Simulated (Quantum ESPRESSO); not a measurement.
# Simulated XPS, UPS and emission spectra of CaF2, part 4 of 7

Aim: the valence spectrum of CaF2 from He I to hard X-rays, and which orbitals make each feature.

Quantum ESPRESSO 7.5; DFT, LDA, plane waves, ultrasoft GBRV pseudopotentials, scalar-relativistic.

So far. Step 2 (The base run: self-consistent run): At this level the gap is 6.90 eV on the k-mesh of the self-consistent run, which can miss the band edges.

## (4) Projected DOS and spectra (continued)

The broadened DOS, unweighted empty DOS has structure finer than the step of the table below, so its rows give means over 0.5 eV, whole bins alone (the curve runs from -0.972 to 12.3 eV). Peaks (eV: height): 8.33: 2.29, 9.63: 4.77, 10.93: 4.81.

Table of broadened DOS, unweighted empty DOS by E, zero at the valence-band maximum; means over each step:

```csv
E (eV),"broadened DOS, unweighted empty DOS (states/eV/cell)"
6.0,9.7e-6
6.5,0.00263
7.0,0.0386
7.5,0.186
8.0,1.27
8.5,2.01
9.0,2.07
9.5,4.28
10.0,3.64
10.5,3.05
11.0,4.17
11.5,1.39
12.0,0.584
```

Recipe: projected DOS times atomic cross section and asymmetry factor (unpolarised light, 54.7° from the beam), occupied states only, a Lorentzian width of 0.05 eV growing by 0.03 eV per eV of binding energy, and a resolution of 0.15 eV. Curves are cut 10 eV under the photon energy, above any shell that the free atom's threshold puts out of reach, or at the lower edge of the window: 11.2 eV at 21.2 eV, 21.6 eV at 40.8 eV, 21.6 eV at 1253.6 eV, 21.6 eV at 1486.7 eV and 21.6 eV at 5414.7 eV. A star in tables and legends marks shells that hold the states left over by the projection (0.2 % of the filled ones), a stand-in for orbitals that the files don't project on. Matrix elements of the solid and inelastic losses aren't modelled, nor non-dipole terms, which matter above 3 keV.

Share of each shell in the spectrum's area (%), by photon energy:

```csv
shell,21.2 eV,40.8 eV,1253.6 eV,1486.7 eV,5414.7 eV
Ca 3p,0.0,8.3,50.4,50.4,42.8
Ca 3d,7.6,5.4,0.2,0.2,0.0
F 2s,0.0,4.1,37.1,38.5,52.2
F 2p,92.3,82.2,11.9,10.5,4.1
```

## (5) The base run: bands

The bands are solved at chosen points on the fixed potential.

Input file bands.in:

```
&control
  calculation = 'bands'
  prefix = 'pes'
  outdir = './tmp'
  pseudo_dir = './pp'
  verbosity = 'high'
/
&system
  ibrav = 0
  nat = 3
  ntyp = 2
  ecutwfc = 40.0
  ecutrho = 200.0
  occupations = 'smearing'
  nbnd = 22
  smearing = 'fd'
  degauss = 0.00147
/
&electrons
  conv_thr = 1.8e-08
  mixing_beta = 0.5
  electron_maxstep = 120
  diago_full_acc = .true.
/
ATOMIC_SPECIES
Ca 40.0780 ca_lda_v1.uspp.F.UPF
F 18.9984 f_lda_v1.4.uspp.F.UPF
CELL_PARAMETERS angstrom
 0.000000000 2.731000000 2.731000000
 2.731000000 0.000000000 2.731000000
 2.731000000 2.731000000 0.000000000
ATOMIC_POSITIONS crystal
Ca 0.000000000 0.000000000 0.000000000
F 0.750000000 0.750000000 0.750000000
F 0.250000000 0.250000000 0.250000000
K_POINTS crystal
92
 0.00000000 0.00000000 0.00000000 1
 0.03333333 0.00000000 0.03333333 1
 0.06666667 0.00000000 0.06666667 1
 0.10000000 0.00000000 0.10000000 1
 0.13333333 0.00000000 0.13333333 1
 0.16666667 0.00000000 0.16666667 1
 ! [... 84 more points ...]
 0.50000000 0.01666667 0.51666667 1
 0.50000000 0.00000000 0.50000000 1
```

The run is started by

```bash
$ OMP_NUM_THREADS=1 mpirun -n 4 pw.x -nk 4 -in bands.in > bands.out
```

The program printed:

```text
[banner, memory and clock lines left out]
Program PWSCF v.7.5 starts

          URL

     Atomic positions and unit cell read from directory:
     ./tmp/pes.save/

     Message from routine setup:
     using ibrav=0 with symmetry is DISCOURAGED, use correct ibrav instead

     G-vector sticks info

     bravais-lattice index     =            0
     lattice parameter (alat)  =       7.2985  a.u.
     unit-cell volume          =     274.9107 (a.u.)^3
     number of atoms/cell      =            3
     number of atomic types    =            2
     number of electrons       =        24.00
     number of Kohn-Sham states=           22
     kinetic-energy cutoff     =      40.0000  Ry
     charge density cutoff     =     200.0000  Ry
     Exchange-correlation=  SLA  PZ   NOGX NOGC
                           (   1   1   0   0   0   0   0)

     celldm(1)=   7.298533  celldm(2)=   0.000000  celldm(3)=   0.000000
     celldm(4)=   0.000000  celldm(5)=   0.000000  celldm(6)=   0.000000

     crystal axes: (cart. coord. in units of alat)
               a(1) = (   0.000000   0.707107   0.707107 )
               a(2) = (   0.707107   0.000000   0.707107 )
               a(3) = (   0.707107   0.707107   0.000000 )

     reciprocal axes: (cart. coord. in units 2 pi/alat)
               b(1) = ( -0.707107  0.707107  0.707107 )
               b(2) = (  0.707107 -0.707107  0.707107 )
               b(3) = (  0.707107  0.707107 -0.707107 )

     PseudoPot. # 1 for Ca read from file:
     ./pp/ca_lda_v1.uspp.F.UPF
     Pseudo is Ultrasoft + core correction, Zval = 10.0
     Generated by new atomic code, or converted to UPF format
     Using radial grid of  845 points,  6 beta functions with:
                l(1) =   0
                l(2) =   0
                l(3) =   1
                l(4) =   1
                l(5) =   2
                l(6) =   2
     Q(r) pseudized with  8 coefficients,  rinner =    1.500   1.500   1.500
                                                       1.500   1.500

     PseudoPot. # 2 for F  read from file:
     ./pp/f_lda_v1.4.uspp.F.UPF
     Pseudo is Ultrasoft, Zval =  7.0
     Generated by new atomic code, or converted to UPF format
     Using radial grid of  799 points,  4 beta functions with:
                l(1) =   0
                l(2) =   0
                l(3) =   1
                l(4) =   1
     Q(r) pseudized with  8 coefficients,  rinner =    0.950   0.950   0.950

     atomic species   valence    mass     pseudopotential
     Ca               10.00    40.07800     Ca( 1.00)
     F                 7.00    18.99840     F ( 1.00)

     48 Sym. Ops., with inversion, found

                                    s                        frac. trans.

      isym =  1     identity

 cryst.   s( 1) = (     1          0          0      )
                  (     0          1          0      )
                  (     0          0          1      )

 cart.    s( 1) = (  1.0000000 -0.0000000  0.0000000 )
                  ( -0.0000000  1.0000000  0.0000000 )
                  ( -0.0000000  0.0000000  1.0000000 )

      isym =  2     180 deg rotation - cart. axis [0,0,1]

 cryst.   s( 2) = (     0          1         -1      )
                  (     1          0         -1      )
                  (     0          0         -1      )

 cart.    s( 2) = ( -1.0000000  0.0000000  0.0000000 )
                  (  0.0000000 -1.0000000  0.0000000 )
                  (  0.0000000 -0.0000000  1.0000000 )

      isym =  3     180 deg rotation - cart. axis [0,1,0]

 cryst.   s( 3) = (     0         -1          1      )
                  (     0         -1          0      )
                  (     1         -1          0      )

 cart.    s( 3) = ( -1.0000000 -0.0000000 -0.0000000 )
                  (  0.0000000  1.0000000 -0.0000000 )
                  (  0.0000000  0.0000000 -1.0000000 )

      isym =  4     180 deg rotation - cart. axis [1,0,0]

 cryst.   s( 4) = (    -1          0          0      )
                  (    -1          0          1      )
                  (    -1          1          0      )

 cart.    s( 4) = (  1.0000000  0.0000000 -0.0000000 )
                  ( -0.0000000 -1.0000000 -0.0000000 )
                  ( -0.0000000 -0.0000000 -1.0000000 )

      isym =  5     180 deg rotation - cart. axis [1,1,0]

 cryst.   s( 5) = (    -1          0          1      )
[...]
cart.    s( 5) = ( -0.0000000  1.0000000 -0.0000000 )
[...]
isym =  6     180 deg rotation - cart. axis [1,-1,0]

 cryst.   s( 6) = (     0         -1          0      )
[...]
cart.    s( 6) = (  0.0000000 -1.0000000 -0.0000000 )
[...]
isym =  7      90 deg rotation - cart. axis [0,0,-1]

 cryst.   s( 7) = (     0          1          0      )
[...]
cart.    s( 7) = (  0.0000000  1.0000000  0.0000000 )
[...]
isym =  8      90 deg rotation - cart. axis [0,0,1]

 cryst.   s( 8) = (     1          0         -1      )
[...]
cart.    s( 8) = ( -0.0000000 -1.0000000  0.0000000 )
[...]
isym =  9     180 deg rotation - cart. axis [1,0,1]

 cryst.   s( 9) = (    -1          1          0      )
[...]
cart.    s( 9) = (  0.0000000  0.0000000  1.0000000 )
[...]
isym = 10     180 deg rotation - cart. axis [-1,0,1]

 cryst.   s(10) = (     0          0         -1      )
[...]
cart.    s(10) = ( -0.0000000  0.0000000 -1.0000000 )
[...]
isym = 11      90 deg rotation - cart. axis [0,1,0]

 cryst.   s(11) = (     0          0          1      )
[...]
cart.    s(11) = ( -0.0000000 -0.0000000  1.0000000 )
[...]
isym = 12      90 deg rotation - cart. axis [0,-1,0]

 cryst.   s(12) = (     1         -1          0      )
[...]
cart.    s(12) = (  0.0000000 -0.0000000 -1.0000000 )
[...]
isym = 13     180 deg rotation - cart. axis [0,1,1]

 cryst.   s(13) = (     1          0          0      )
[...]
cart.    s(13) = ( -1.0000000  0.0000000 -0.0000000 )
[...]
isym = 14     180 deg rotation - cart. axis [0,1,-1]

 cryst.   s(14) = (    -1          0          0      )
[...]
cart.    s(14) = ( -1.0000000 -0.0000000  0.0000000 )
[...]
isym = 15      90 deg rotation - cart. axis [-1,0,0]

 cryst.   s(15) = (     0         -1          1      )
[...]
cart.    s(15) = (  1.0000000 -0.0000000 -0.0000000 )
[...]
Check: negative core charge=   -0.000001

     The potential is recalculated from file :
     ./tmp/pes.save/charge-density

     Starting wfcs are   18 randomized atomic wfcs +    4 random wfcs

     Band Structure Calculation
     Davidson diagonalization with overlap

     Computing kpt #:     1  of    23 on this pool

     Computing kpt #:     2  of    23 on this pool

     Computing kpt #:     3  of    23 on this pool

     Computing kpt #:     4  of    23 on this pool

     Computing kpt #:     5  of    23 on this pool

     Computing kpt #:     6  of    23 on this pool

     Computing kpt #:     7  of    23 on this pool

     Computing kpt #:     8  of    23 on this pool

     Computing kpt #:     9  of    23 on this pool

     Computing kpt #:    10  of    23 on this pool

     Computing kpt #:    11  of    23 on this pool

     Computing kpt #:    12  of    23 on this pool

     Computing kpt #:    13  of    23 on this pool

     Computing kpt #:    14  of    23 on this pool

     Computing kpt #:    15  of    23 on this pool

     Computing kpt #:    16  of    23 on this pool

     Computing kpt #:    17  of    23 on this pool

     Computing kpt #:    18  of    23 on this pool

     Computing kpt #:    19  of    23 on this pool

     Computing kpt #:    20  of    23 on this pool

     Computing kpt #:    21  of    23 on this pool

     Computing kpt #:    22  of    23 on this pool

     Computing kpt #:    23  of    23 on this pool

     ethr =  7.50E-11,  avg # of iterations = 23.9

     End of band structure calculation

          k = 0.0000 0.0000 0.0000 (  1211 PWs)   bands (ev):

   -32.5753 -16.6116 -15.7960 -13.7592 -13.7592 -13.7592   0.7707   0.7707
     0.7707   2.6762   2.6762   2.6762   9.8387  11.9804  11.9804  14.1373
    14.1373  14.1373  19.4184  19.4184  19.4184  25.2724

          k = 0.0000 0.0471-0.0000 (  1219 PWs)   bands (ev):

   -32.5748 -16.6167 -15.7997 -13.7604 -13.7604 -13.7506   0.7743   0.7743
     0.7912   2.6396   2.6769   2.6769   9.8798  11.9777  11.9897  14.1229
    14.1322  14.1322  19.3847  19.4284  19.4284  25.3728

          k = 0.0000 0.0943-0.0000 (  1203 PWs)   bands (ev):

   -32.5732 -16.6314 -15.8105 -13.7641 -13.7641 -13.7252   0.7850   0.7850
     0.8514   2.5342   2.6796   2.6796  10.0005  11.9686  12.0171  14.0796
    14.1172  14.1172  19.2953  19.4576  19.4576  25.6017

          k =-0.0000 0.1414 0.0000 (  1195 PWs)   bands (ev):

   -32.5707 -16.6546 -15.8281 -13.7701 -13.7701 -13.6845   0.8026   0.8026
     0.9497   2.3695   2.6832   2.6832  10.1931  11.9510  12.0620  14.0080
    14.0935  14.0935  19.1790  19.5036  19.5036  25.4150

          k =-0.0000 0.1886 0.0000 (  1187 PWs)   bands (ev):

   -32.5673 -16.6849 -15.8514 -13.7780 -13.7780 -13.6307   0.8273   0.8273
     1.0832   2.1585   2.6867   2.6867  10.4458  11.9239  12.1231  13.9090
    14.0627  14.0627  19.0663  19.5628  19.5628  24.9139

          k = 0.0000 0.2357-0.0000 (  1179 PWs)   bands (ev):

   -32.5632 -16.7202 -15.8794 -13.7876 -13.7876 -13.5666   0.8588   0.8588
     1.2481   1.9160   2.6887   2.6887  10.7408  11.8937  12.1985  13.7843
    14.0270  14.0270  18.9804  19.6307  19.6307  24.3114

          k =-0.0000 0.2828 0.0000 (  1170 PWs)   bands (ev):

   -32.5586 -16.7586 -15.9108 -13.7985 -13.7985 -13.4954   0.8970   0.8970
     1.4390   1.6561   2.6877   2.6877  11.0402  11.8903  12.2857  13.6365
    13.9885  13.9885  18.9336  19.7024  19.7024  23.6433

          k =-0.0000 0.3300 0.0000 (  1182 PWs)   bands (ev):

   -32.5536 -16.7980 -15.9440 -13.8100 -13.8100 -13.4202   0.9408   0.9408
     1.3916   1.6494   2.6828   2.6828  11.2481  12.0066  12.3818  13.4693
    13.9495  13.9495  18.9282  19.7732  19.7732  22.9286

          k = 0.0000 0.3771-0.0000 (  1182 PWs)   bands (ev):

[...]
13.9118  13.9118  18.9593  19.8390  19.8390  22.1819

          k = 0.0000 0.4243-0.0000 (  1182 PWs)   bands (ev):

[...]
13.8771  13.8771  19.0174  19.8969  19.8969  21.4153

          k = 0.0000 0.4714-0.0000 (  1174 PWs)   bands (ev):

[...]
13.8465  13.8465  19.0909  19.9451  19.9451  20.6401

          k =-0.0000 0.5185 0.0000 (  1182 PWs)   bands (ev):

[...]
13.8209  13.8631  19.1681  19.8675  19.9831  19.9831

          k =-0.0000 0.5657 0.0000 (  1190 PWs)   bands (ev):

[...]
13.8008  14.4560  19.1047  19.2452  20.0111  20.0111

          k =-0.0000 0.6128 0.0000 (  1170 PWs)   bands (ev):

[...]
13.7864  15.0559  18.3896  19.2986  20.0302  20.0302

          k = 0.0000 0.6600-0.0000 (  1162 PWs)   bands (ev):

[...]
13.7777  15.6034  17.7702  19.3350  20.0412  20.0412

          k = 0.0000 0.7071 0.0000 (  1162 PWs)   bands (ev):

[...]
13.7748  15.8781  17.4714  19.3477  20.0447  20.0447

          k = 0.0118 0.7071 0.0118 (  1162 PWs)   bands (ev):

[...]
k = 0.0236 0.7071 0.0236 (  1162 PWs)   bands (ev):

[...]
k = 0.0354 0.7071 0.0354 (  1166 PWs)   bands (ev):

[...]
k = 0.0471 0.7071 0.0471 (  1170 PWs)   bands (ev):

[...]
k = 0.0589 0.7071 0.0589 (  1168 PWs)   bands (ev):

[...]
k = 0.0707 0.7071 0.0707 (  1172 PWs)   bands (ev):

[...]
k = 0.0825 0.7071 0.0825 (  1172 PWs)   bands (ev):

[...]
k = 0.0943 0.7071 0.0943 (  1164 PWs)   bands (ev):

[...]
k = 0.1061 0.7071 0.1061 (  1164 PWs)   bands (ev):

[...]
k = 0.1179 0.7071 0.1179 (  1160 PWs)   bands (ev):

[...]
k = 0.1296 0.7071 0.1296 (  1156 PWs)   bands (ev):

[...]
k = 0.1414 0.7071 0.1414 (  1156 PWs)   bands (ev):

[...]
k = 0.1532 0.7071 0.1532 (  1158 PWs)   bands (ev):

[...]
k = 0.1650 0.7071 0.1650 (  1158 PWs)   bands (ev):

[...]
k = 0.4596 0.4596-0.0000 (  1169 PWs)   bands (ev):

[...]
k = 0.4243 0.4243-0.0000 (  1173 PWs)   bands (ev):

[...]
k = 0.2121 0.2121-0.0000 (  1177 PWs)   bands (ev):

[...]
k = 0.1061 0.1061-0.0000 (  1185 PWs)   bands (ev):

[...]
13.8703  13.8703  16.4013  22.1286  22.1286  23.8499

          k = 0.3300 0.3300 0.3300 (  1170 PWs)   bands (ev):

[...]
13.8613  13.8613  16.3677  22.2563  22.2563  23.7892

          k = 0.3536 0.3536 0.3536 (  1170 PWs)   bands (ev):

[...]
13.8582  13.8582  16.3585  22.3007  22.3007  23.7688

          k = 0.3536 0.3771 0.3300 (  1172 PWs)   bands (ev):

[...]
13.8573  13.8778  16.3665  22.2482  22.2751  23.4501

          k = 0.3536 0.4007 0.3064 (  1172 PWs)   bands (ev):

   -32.5383 -16.7642 -16.2658 -13.8062 -13.7838 -13.2198   1.2800   1.3818
     1.5345   1.7718   2.0849   2.1557  12.0765  12.2190  12.6016  13.3104
    13.8544  13.9451  16.3908  22.1030  22.1795  23.1943

          k = 0.3536 0.4243 0.2828 (  1178 PWs)   bands (ev):

   -32.5376 -16.7566 -16.2876 -13.8086 -13.7593 -13.2298   1.2038   1.3597
     1.4934   1.8575   2.0927   2.2218  11.9567  12.2385  12.6137  13.3407
    13.8498  14.0742  16.4314  21.8893  21.9814  23.0591

          k = 0.3536 0.4478 0.2593 (  1176 PWs)   bands (ev):

   -32.5368 -16.7463 -16.3163 -13.8119 -13.7272 -13.2431   1.1292   1.2930
     1.4946   1.9267   2.1215   2.2913  11.8283  12.2645  12.6298  13.3369
    13.8439  14.2628  16.4885  21.6285  21.6924  23.0362

          k = 0.3536 0.4714 0.2357 (  1178 PWs)   bands (ev):

   -32.5358 -16.7337 -16.3500 -13.8163 -13.6893 -13.2589   1.0596   1.2042
     1.5212   1.9591   2.1869   2.3585  11.7032  12.2957  12.6491  13.3044
    13.8371  14.4947  16.5623  21.3358  21.3542  23.0847

          k = 0.3536 0.4950 0.2121 (  1174 PWs)   bands (ev):

[... further rows ...]
```

Run time: 2.9 s. Hardware: 4 MPI ranks of AMD EPYC 9R45, shared host.

Numbers from this step:

```
gap on the path              : 6.902 eV
least direct gap on the path : 7.162 eV
valence top on path          : -2.00e-4 eV
```

Electronic bands along the path, in eV, zero at the valence-band maximum; v1 is the highest filled band, c1 the lowest empty one:

```csv
point,v4,v3,v2,v1
Γ,-2.17,-0.26,-0.26,-0.26
0.53 of the way,-1.80,-1.06,-0.26,-0.26
X,-1.68,-0.37,-0.37,0.00
0.47 of the way,-1.65,-0.44,-0.39,-0.02
U,-1.54,-0.66,-0.45,-0.10
jump to K,-1.54,-0.66,-0.45,-0.10
0.47 of the way,-1.31,-1.29,-0.89,-0.23
Γ,-2.17,-0.26,-0.26,-0.26
0.47 of the way,-1.77,-0.79,-0.49,-0.49
L,-1.33,-1.28,-0.85,-0.85
0.53 of the way,-1.29,-0.99,-0.47,-0.41
W,-1.07,-1.07,-0.29,-0.09
0.47 of the way,-1.49,-0.61,-0.33,-0.04
X,-1.68,-0.37,-0.37,0.00
```

The electronic bands as a text plot (rows in eV):

```
   -0.1 |          *******                                *******
   -0.2 |                 *******                       **
   -0.3 |**********              *********              *******
   -0.4 | *       ********         ***   ***          **       **
   -0.5 |  *            * **      * *     * *        *        *
   -0.6 |        *       *  *    * *       * **     **       *
   -0.8 |   *             *  *    *         *  *   **       *
   -0.9 |       *          *    *               ****       *
   -1.0 |    *              * ** *           *      *****
   -1.1 |      *              **              *    *    ***
   -1.2 |                    *                 ****    *   *
   -1.3 |     *            ** * *              ****  **     *
   -1.5 |                 *    *              *    **        *
   -1.6 |     *         **    * **           *  ****          **
   -1.7 |    *     ******   **                 *   **          **
   -1.8 |   *  * **      ***     **        ****     **        *
   -1.9 |      **                 **      * *        *       *
   -2.0 | ** ** *              ******    ***          **    *
   -2.2 |****                **    *******              ****
   -2.3 |        *         **                            **
   -2.4 |         *       *                                *
   -2.5 |                *                                  *
   -2.6 |               *                                    *
   -2.7 |          *****                                      ***
         Γ           X  U|K            Γ         L        W     X
```

At this level the gap is 6.90 eV on the path.

## (6) Other settings: self-consistent run

Against step 2, at the same geometry, the occupations, the smearing width and the solver change.

This step: DFT, LDA, plane waves, ultrasoft GBRV pseudopotentials, scalar-relativistic; changed: diagonalization = "ppcg", smearing = "mv", degauss = 0.01029 (Quantum ESPRESSO 7.5).

Other settings are tried.

Input file scf.in:

```
&control
  calculation = 'scf'
  prefix = 'pes'
  outdir = './tmp'
  pseudo_dir = './pp'
  tprnfor = .true.
  tstress = .true.
/
&system
  ibrav = 0
  nat = 3
  ntyp = 2
  ecutwfc = 40.0
  ecutrho = 200.0
  occupations = 'smearing'
  nbnd = 22
  smearing = 'mv'
  degauss = 0.01029
/
&electrons
  conv_thr = 1.8e-08
  mixing_beta = 0.5
  electron_maxstep = 120
  diagonalization = 'ppcg'
/
ATOMIC_SPECIES
Ca 40.0780 ca_lda_v1.uspp.F.UPF
F 18.9984 f_lda_v1.4.uspp.F.UPF
CELL_PARAMETERS angstrom
 0.000000000 2.731000000 2.731000000
 2.731000000 0.000000000 2.731000000
 2.731000000 2.731000000 0.000000000
ATOMIC_POSITIONS crystal
Ca 0.000000000 0.000000000 0.000000000
F 0.750000000 0.750000000 0.750000000
F 0.250000000 0.250000000 0.250000000
K_POINTS automatic
8 8 8 0 0 0
```

The run is started by

```bash
$ OMP_NUM_THREADS=1 mpirun -n 4 pw.x -nk 4 -in scf.in > scf.out
```

The program printed:

```text
[banner, memory and clock lines left out]
Program PWSCF v.7.5 starts

          URL

 %%%%%%%%%%%%%%%%%%%%%%%%%%%%%%%%%%%%%%%%%%%%%%%%%%%%%%%%%%%%%%%%%%%%%%%%%%%%%%
     Error in routine iosys (1):
     PPCG diagonalization not supported anymore (Dec. 2024)
 %%%%%%%%%%%%%%%%%%%%%%%%%%%%%%%%%%%%%%%%%%%%%%%%%%%%%%%%%%%%%%%%%%%%%%%%%%%%%%

     stopping ...
MPI_ABORT was invoked on rank 1 in communicator MPI_COMM_WORLD
  Errorcode: 1

NOTE: invoking MPI_ABORT causes Open MPI to kill all MPI processes.
You may or may not see output from other processes, depending on
exactly when Open MPI kills them.

"abort". This may have caused other processes in the application to be
terminated by signals sent by prterun (as reported here).
```

Elapsed: 0.6 s, on 4 MPI ranks.

The input was rejected at the start.

[end of part 4 of 7]

[Logs are printed without paths, hosts, clocks, repeated set-up lines and the standing remarks that a program may print on its own settings, such as how far it seeks lower states.]

[Hosts, paths, dates, database ids (printed as entryN), source tags and the programs' standing remarks are cut or masked in the printed files.]

[Maps of the electrostatic potential energy from the unnamed code leave out the sawtooth potential of an applied field or a dipole correction, so their vacuum need not be flat; work functions include it.]

[Peak lists hold at most the 14 tallest peaks of each spectrum; further lines can be left out.]
